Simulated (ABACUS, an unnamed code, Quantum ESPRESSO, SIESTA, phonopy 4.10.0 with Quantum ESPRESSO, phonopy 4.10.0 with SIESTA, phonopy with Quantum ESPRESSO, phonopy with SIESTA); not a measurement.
## BaV3 (Pm-3m): modes at Γ in several programs

Is this structure of BaV3 (Pm-3m) stable at the zone centre, and do the programs agree?

Main program and level: Quantum ESPRESSO 7.5; DFT LDA, scalar-relativistic, plane waves, PseudoDojo norm-conserving pseudopotentials (first level).

This is a report of a sequence of runs, with most program output left out.

The structure was built from a prototype and need not be the compound's stable phase.

### 1. The starting structure

Symmetry: Pm-3m, No. 221, cubic system. The conventional cell has a = 4.641 Å, b = 4.641 Å, c = 4.641 Å, α = 90.00°, β = 90.00°, γ = 90.00°. Ba has 12 V at 3.28 Å nearest. Nearest to V lie 4 Ba at 3.28 Å and 8 V at 3.28 Å. Farther neighbours are not listed.

As a file:

```cif
data_structure
_symmetry_space_group_name_H-M 'Pm-3m'
_symmetry_Int_Tables_number 221
_cell_length_a 4.6406
_cell_length_b 4.6406
_cell_length_c 4.6406
_cell_angle_alpha 90.000
_cell_angle_beta 90.000
_cell_angle_gamma 90.000
_cell_volume 99.94
loop_
_atom_site_label
_atom_site_type_symbol
_atom_site_symmetry_multiplicity
_atom_site_Wyckoff_symbol
_atom_site_fract_x
_atom_site_fract_y
_atom_site_fract_z
_atom_site_occupancy
Ba1 Ba 1 a 0.00000 0.00000 0.00000 1
V1 V 3 c 0.00000 0.50000 0.50000 1
```

### 2. A first look

A cheap run with smearing and empty bands tells whether the crystal has a gap, which sets the smearing width and the k meshes later on.

This step: DFT LDA, scalar-relativistic, plane waves, PAW; PAW set soft_1 (unnamed code).

The input, input.yaml:

```yaml
crystal:
  lattice:
    - [4.64059842, 0.0, 0.0]
    - [0.0, 4.64059842, 0.0]
    - [0.0, 0.0, 4.64059842]
  atoms:
    - { symbol: Ba, position: [0.0, 0.0, 0.0] }
    - { symbol: V, position: [0.0, 0.5, 0.5] }
    - { symbol: V, position: [0.5, 0.0, 0.5] }
    - { symbol: V, position: [0.5, 0.5, 0.0] }
kpoints:
  mp_grid: { grid: [4, 4, 4] }
hamiltonian:
  xc: lda
  pseudopotentials: { kind: paw, paw: { folder: soft_1 }, xc_functional: pbe }
scf:
  occupations: { method: gaussian, width: 0.1 }
output:
  forces: true
  stress: true
  eigenvalues: true
```

Started as:

```bash
> dft run input.yaml --threads 4 --pin off --max-ram 9216MiB --backend cpu --events-out ev --progress --plain --runs-dir out
```

It took 0.65 s on 4 threads of Intel Xeon Platinum 8488C (Sapphire Rapids), shared host; peak memory 0.44 GiB; 1.9 s of CPU time.

Worked out from the results:

```yaml
pressure: -16.61 GPa
volume_per_atom: 24.98 Å³
gap_on_the_k_mesh: 0 eV
```

No gap opens on this mesh, so smearing is kept; the start stands at -17 GPa.

### 3. Relaxing the cell, ABACUS LDA

A level has its own equilibrium cell, which is sought here; levels that aren't relaxed below take the first one's cell. Plane waves with PseudoDojo NC potentials: the basis doesn't move with the atoms and converges with the cutoff.

This step: DFT LDA, scalar-relativistic, plane waves, PseudoDojo norm-conserving pseudopotentials (ABACUS 3.10.1).

The input, relax.py:

```python
import os
import numpy as np
from ase.io import read, write
import re
import subprocess
from ase.calculators.calculator import Calculator, all_changes
from ase.data import atomic_masses, atomic_numbers
from ase.units import Bohr, GPa
from ase.constraints import FixSymmetry
from ase.optimize import BFGS
from ase.filters import FrechetCellFilter

INPUT = """INPUT_PARAMETERS
calculation scf
basis_type pw
dft_functional lda
ecutwfc 88.0
pseudo_dir ../pseudo
smearing_method fd
smearing_sigma 0.00735
scf_thr 1e-10
scf_nmax 200
mixing_type broyden
mixing_beta 0.5
symmetry 1
cal_force 1
cal_stress 1
"""
KPT = "K_POINTS\n0\nGamma\n10 10 10 0 0 0\n"


class Abacus(Calculator):
    implemented_properties = ['energy', 'free_energy', 'forces', 'stress']

    def calculate(self, atoms=None, properties=None, system_changes=all_changes):
        super().calculate(atoms, properties, system_changes)
        a, d = self.atoms, self.directory
        elements = list(dict.fromkeys(a.symbols))
        stru = 'ATOMIC_SPECIES\n' + ''.join(f'{e} {atomic_masses[atomic_numbers[e]]:.4f} {e}.upf\n' for e in elements)
        stru += f'\nLATTICE_CONSTANT\n{1 / Bohr:.10f}\n\nLATTICE_VECTORS\n' + ''.join('%.10f %.10f %.10f\n' % tuple(v) for v in a.cell)
        stru += '\nATOMIC_POSITIONS\nDirect\n'
        for e in elements:
            x = a.get_scaled_positions(wrap=False)[a.symbols == e]
            stru += f'\n{e}\n0.0\n{len(x)}\n' + ''.join('%.10f %.10f %.10f 1 1 1\n' % tuple(v) for v in x)
        os.makedirs(d, exist_ok=True)
        for name, text in (('INPUT', INPUT), ('KPT', KPT), ('STRU', stru)):
            open(f'{d}/{name}', 'w').write(text)
        subprocess.run('abacus > abacus.out', shell=True, cwd=d, check=True)
        log = open(f'{d}/OUT.ABACUS/running_scf.log').read()
        if 'convergence has not been achieved' in log:
            raise RuntimeError('SCF not converged')
        rows = lambda head, n, k: np.array([l.split()[-3:] for l in log.split(head)[-1].split('\n') if len(l.split()) == k and re.search(r'\d\.\d', l)][:n], float)
        self.results['energy'] = self.results['free_energy'] = float(re.findall(r'!FINAL_ETOT_IS\s+(\S+)', log)[-1])
        self.results['forces'] = rows('TOTAL-FORCE (eV/Angstrom)', len(a), 4)
        if 'TOTAL-STRESS' in log:
            self.results['stress'] = -rows('TOTAL-STRESS (KBAR)', 3, 3).flat[[0, 4, 8, 5, 2, 1]] * 0.1 * GPa


def calculator(label):
    return Abacus(directory=label)

atoms = read('POSCAR')
atoms.set_constraint(FixSymmetry(atoms, symprec=1e-3))
atoms.calc = calculator('relax')
opt = BFGS(FrechetCellFilter(atoms), trajectory='relax.traj')
if not opt.run(fmax=0.002, steps=80):
    raise RuntimeError('relaxation not converged')
print('cell', atoms.cell.cellpar().round(4), 'volume per atom', round(atoms.get_volume() / len(atoms), 4))
```

The input, POSCAR:

```
Ba V 
 1.0000000000000000
     4.6405984199999999    0.0000000000000000    0.0000000000000000
     0.0000000000000000    4.6405984199999999    0.0000000000000000
     0.0000000000000000    0.0000000000000000    4.6405984199999999
 Ba  V  
   1   3
Direct
  0.0000000000000000  0.0000000000000000  0.0000000000000000
  0.0000000000000000  0.5000000000000000  0.5000000000000000
  0.5000000000000000  0.0000000000000000  0.5000000000000000
  0.5000000000000000  0.5000000000000000  0.0000000000000000
```

Started as:

```bash
> OMP_NUM_THREADS=4 python relax.py
```

The run was cut off at its time limit.

The time allotted to this level ran out, so this level gives no phonons.

### 4. Forces on displaced atoms, Quantum ESPRESSO LDA

At the zone centre all cells move alike, so single atoms of the unit cell are moved, by 0.03 Å along the few directions that symmetry leaves unlike. Plane waves with PseudoDojo NC potentials: the basis doesn't move with the atoms and converges with the cutoff. No relaxation ended before, so this is the starting cell.

This step: DFT LDA, scalar-relativistic, plane waves, PseudoDojo norm-conserving pseudopotentials (Quantum ESPRESSO 7.5).

The input, forces.py:

```python
import os
import numpy as np
from ase.io import read, write
from ase.calculators.espresso import Espresso, EspressoProfile
from glob import glob

def calculator(label):
    return Espresso(profile=EspressoProfile(command='mpirun -n 4 pw.x -nk 4', pseudo_dir=os.path.abspath('pseudo')), directory=label,
                    pseudopotentials={'Ba': 'Ba.upf', 'V': 'V.upf'}, kpts=(10, 10, 10),
                    input_data=dict(ecutwfc=76.0, ecutrho=304.0, occupations='smearing', smearing='fd', degauss=0.00735, conv_thr=1e-10,
                                    mixing_beta=0.7, electron_maxstep=200, tprnfor=True, tstress=False))

forces = []
for name in sorted(glob('POSCAR-*')):
    atoms = read(name, format='vasp')
    atoms.calc = calculator(name.replace('POSCAR', 'disp'))
    forces.append(atoms.get_forces())
    print(name, 'energy', round(atoms.get_potential_energy(), 6), 'eV  largest force', round(float(abs(forces[-1]).max()), 5), 'eV/A', flush=True)
np.save('forces.npy', np.array(forces))
```

POSCAR is that of step 3.

The input, displace.py:

```python
import phonopy
from phonopy.interface.calculator import read_crystal_structure, write_supercells_with_displacements

cell, info = read_crystal_structure('POSCAR', interface_mode='vasp')
ph = phonopy.Phonopy(cell, supercell_matrix=[1, 1, 1], primitive_matrix='P')
ph.generate_displacements(distance=0.03)
write_supercells_with_displacements('vasp', ph.supercell, ph.supercells_with_displacements)
ph.save('phonopy_disp.yaml')
print(len(ph.supercells_with_displacements), 'displaced supercells of', len(ph.supercell), 'atoms')
```

Started as:

```bash
> python displace.py
> python forces.py
```

The largest force components lie between 0.091 and 0.10 eV/Å.

### 5. From forces to phonons, Quantum ESPRESSO LDA

Forces over shifts give the constants, symmetry fills in the rest, and the drift of the forces is removed so that the acoustic modes vanish at Γ.

The input, phonons.py:

```python
import numpy as np
import phonopy

ph = phonopy.load('phonopy_disp.yaml', produce_fc=False, is_nac=False)
f = np.load('forces.npy')
ph.forces = f - f.mean(axis=1, keepdims=True)
ph.produce_force_constants()
ph.symmetrize_force_constants()
ph.run_qpoints([[0, 0, 0]])
print('THz', np.round(ph.qpoints.frequencies[0], 3))
ph.set_irreps([0, 0, 0], degeneracy_tolerance=0.05)
ph.show_irreps()
```

Started as:

```bash
> python phonons.py
```

Worked out from the results:

| Property | Result |
| --- | --- |
| highest optical zone-centre mode (no LO-TO term) | 114.8 cm⁻¹ |
| lowest optical zone-centre mode | -185.8 cm⁻¹ |

No LO-TO term; unit eigenvectors of the mass-weighted matrix. Modes at Γ, with each element's share of the kinetic energy (negative means imaginary):

```
mode  frequency (cm⁻¹)  symmetry  Ba %  V %
   1            -185.8       T1u     2   98
   2            -185.8       T1u     2   98
   3            -185.8       T1u     2   98
   4             -27.9       T2u     0  100
   5             -27.9       T2u     0  100
   6             -27.9       T2u     0  100
   7               0.0       T1u    47   53
   8               0.0       T1u    47   53
   9               0.0       T1u    47   53
  10             114.8       T1u    51   49
  11             114.8       T1u    51   49
  12             114.8       T1u    51   49
```

Displacements in mode 1 (-185.8 cm⁻¹), the largest set to 1:
```
Ba1  0.00 -0.03 -0.10
V2   0.00 -0.12 -0.37
V3   0.00  0.32 -0.37
V4   0.00 -0.12  1.00
```

Displacements in mode 4 (-27.9 cm⁻¹), the largest set to 1:
```
Ba1  0.00  0.00  0.00
V2   0.00  0.13 -1.00
V3   0.16  0.00  1.00
V4  -0.16 -0.13  0.00
```

The lowest optical mode at Γ is imaginary, 186i cm⁻¹.

### 6. Displaced cells, SIESTA LDA SZP

Strictly confined atomic orbitals (SZP) keep the basis small; forces then carry an error of the basis and a ripple from the real-space grid. No relaxation ended before, so this is the starting cell.

This step: DFT LDA, numerical atomic orbitals (SZP), PseudoDojo norm-conserving pseudopotentials converted to PSML (SIESTA 5.4.2).

The input, forces.py:

```python
import os
import numpy as np
from ase.io import read, write
from ase.units import Rydberg
from ase.calculators.siesta import Siesta
from ase.calculators.siesta.parameters import Species
from glob import glob

def calculator(label):
    return Siesta(label='siesta', directory=label, command='mpirun -n 4 siesta < PREFIX.fdf > PREFIX.out', xc='PW92', basis_set='SZP',
                  energy_shift=0.01 * Rydberg, mesh_cutoff=800 * Rydberg, spin='non-polarized', pseudo_path=os.path.abspath('pseudo'), symlink_pseudos=True,
                  species=[Species(symbol=e, basis_set='SZP', pseudopotential=e + '.psml') for e in ['Ba', 'V']],
                  fdf_arguments={'kgrid.MonkhorstPack': ['10 0 0 0.0', '0 10 0 0.0', '0 0 10 0.0'], 'SCF.DM.Tolerance': 1e-6, 'MaxSCFIterations': 200, 'SCF.MustConverge': True,
                                 'ElectronicTemperature': '0.1 eV', 'SCF.Mixer.Weight': 0.2, 'SCF.Mixer.History': 8, 'Diag.ParallelOverK': True,
                                 'Grid.CellSampling': ['0.5 0.5 0.0', '0.5 0.0 0.5', '0.0 0.5 0.5']})

forces = []
for name in sorted(glob('POSCAR-*')):
    atoms = read(name, format='vasp')
    atoms.calc = calculator(name.replace('POSCAR', 'disp'))
    forces.append(atoms.get_forces())
    print(name, 'energy', round(atoms.get_potential_energy(), 6), 'eV  largest force', round(float(abs(forces[-1]).max()), 5), 'eV/A', flush=True)
np.save('forces.npy', np.array(forces))
```

POSCAR is that of step 4.

displace.py is that of step 4.

Started as:

```bash
> python displace.py
> python forces.py
```

Numbers from this step:

- net force left over, by displaced cell: 2.00e-5, 7.00e-4 eV/Å

The largest force components lie between 0.100 and 0.24 eV/Å.

### 7. From forces to phonons, SIESTA LDA SZP

phonons.py is that of step 5.

Started as:

```bash
> python phonons.py
```

Worked out from the results:

```yaml
highest_optical_zone_centre_mode_no_lo_to_term: 190.8 cm⁻¹
lowest_optical_zone_centre_mode: -178.2 cm⁻¹
```

No LO-TO term; unit eigenvectors of the mass-weighted matrix. Modes at Γ, with each element's share of the kinetic energy (negative means imaginary):

```
mode  frequency (cm⁻¹)  symmetry  Ba %  V %
   1            -178.2       T1u     5   95
   2            -178.2       T1u     5   95
   3            -178.2       T1u     5   95
   4               0.0       T1u    47   53
   5               0.0       T1u    47   53
   6               0.0       T1u    47   53
   7             141.4       T2u     0  100
   8             141.4       T2u     0  100
   9             141.4       T2u     0  100
  10             190.8       T1u    48   52
  11             190.8       T1u    48   52
  12             190.8       T1u    48   52
```

Displacements in mode 2 (-178.2 cm⁻¹), the largest set to 1:
```
Ba1  0.00 -0.04 -0.15
V2   0.00 -0.07 -0.29
V3   0.00  0.25 -0.29
V4   0.00 -0.07  1.00
```

Displacements in mode 12 (190.8 cm⁻¹), the largest set to 1:
```
Ba1  0.00  0.08  0.83
V2   0.00 -0.10 -1.00
V3   0.00 -0.02 -1.00
V4   0.00 -0.10 -0.25
```

The highest optical mode goes from 115 cm⁻¹ in the first level to 191 cm⁻¹ in the same cell.

### 8. The two compared: Quantum ESPRESSO LDA PseudoDojo 76 and SIESTA LDA SZP

Both runs label their modes, so like is set beside like.

Numbers from this step:

* root-mean-square difference: 107.3 cm⁻¹
* largest difference: 169.4 cm⁻¹

Optical modes, paired by symmetry label. Frequencies side by side, by row:

| q (reciprocal lattice) | mode | Quantum ESPRESSO LDA PseudoDojo 76 (cm⁻¹) | SIESTA LDA SZP (cm⁻¹) |
| --- | --- | --- | --- |
| 0 0 0 | 1 | -185.8 | -178.2 |
| 0 0 0 | 2 | -185.8 | -178.2 |
| 0 0 0 | 3 | -185.8 | -178.2 |
| 0 0 0 | 4 | -27.95 | 141.4 |
| 0 0 0 | 5 | -27.95 | 141.4 |
| 0 0 0 | 6 | -27.95 | 141.4 |
| 0 0 0 | 10 | 114.8 | 190.8 |
| 0 0 0 | 11 | 114.8 | 190.8 |
| 0 0 0 | 12 | 114.8 | 190.8 |

The largest difference on the solved modes is 169.4 cm⁻¹, 91 % of the first level's largest frequency in size, on a mode that goes from 28i to 141 cm⁻¹.

### 9. The ladder

Results are set side by side.

Optical modes at the zone centre, no LO-TO term. Levels:

| level | volume (Å³/atom) | highest (cm⁻¹) | median (cm⁻¹) | lowest optical (cm⁻¹) | imaginary modes |
| --- | --- | --- | --- | --- | --- |
| Quantum ESPRESSO LDA PseudoDojo 76 | 24.98 | 114.8 | -27.9 | -185.8 | 6 |
| SIESTA LDA SZP | 24.98 | 190.8 | 141.4 | -178.2 | 3 |

The highest mode spans 114.8 to 190.8 cm⁻¹ over the rows.

### 10. Outcome

```yaml
highest_and_lowest_optical_mode_quantum_espresso_lda_pseudodojo_76: 115 and -186 cm⁻¹
highest_and_lowest_optical_mode_siesta_lda_szp: 191 and -178 cm⁻¹
highest_optical_zone_centre_mode_no_lo_to_term_first_level: 114.8 cm⁻¹
```

What this shows: With Quantum ESPRESSO LDA the optical modes of BaV3 at the zone centre run from 186i to 115 cm⁻¹, so the structure is a saddle point at this level. In the first level's cell, SIESTA LDA SZP misses Quantum ESPRESSO LDA PseudoDojo 76 by 58 % of its largest frequency in size (root mean square). Imaginary modes count as negative numbers here; near zero a small change of the force constants moves a frequency far, so these shares overstate differences in soft modes and another measure could rank the levels otherwise. No phonons were obtained from ABACUS LDA. Every level has imaginary modes at the zone centre, so this structure is a saddle point. These are harmonic frequencies in the cell as listed, which was not relaxed: anharmonic shifts and linewidths are left out, and soft modes can hang on that cell. Spin-orbit coupling is left out, which can matter for the heavy elements here. In a metal the frequencies hang on the k mesh and the smearing, most of all near Kohn anomalies. The runs are without spin polarisation, although the cell has an odd electron count or an open d or f shell, so a magnetic state was not tested. The unnamed code's run uses PAW files made for PBE under another functional. The structure is a hypothetical one, built on a prototype. The electrons are smeared by 0.1 eV in the forces, which acts like an electron temperature; in a metal or semimetal, modes can move by several per cent with it and with the k mesh.

[Host names and launcher messages were left out of these logs when they were recorded.]

[Logs are printed without paths, hosts, clocks, repeated set-up lines and the standing remarks that a program may print on its own settings, such as how far it seeks lower states.]

[Hosts, paths, dates, database ids (printed as entryN), source tags and the programs' standing remarks are cut or masked in the printed files.]
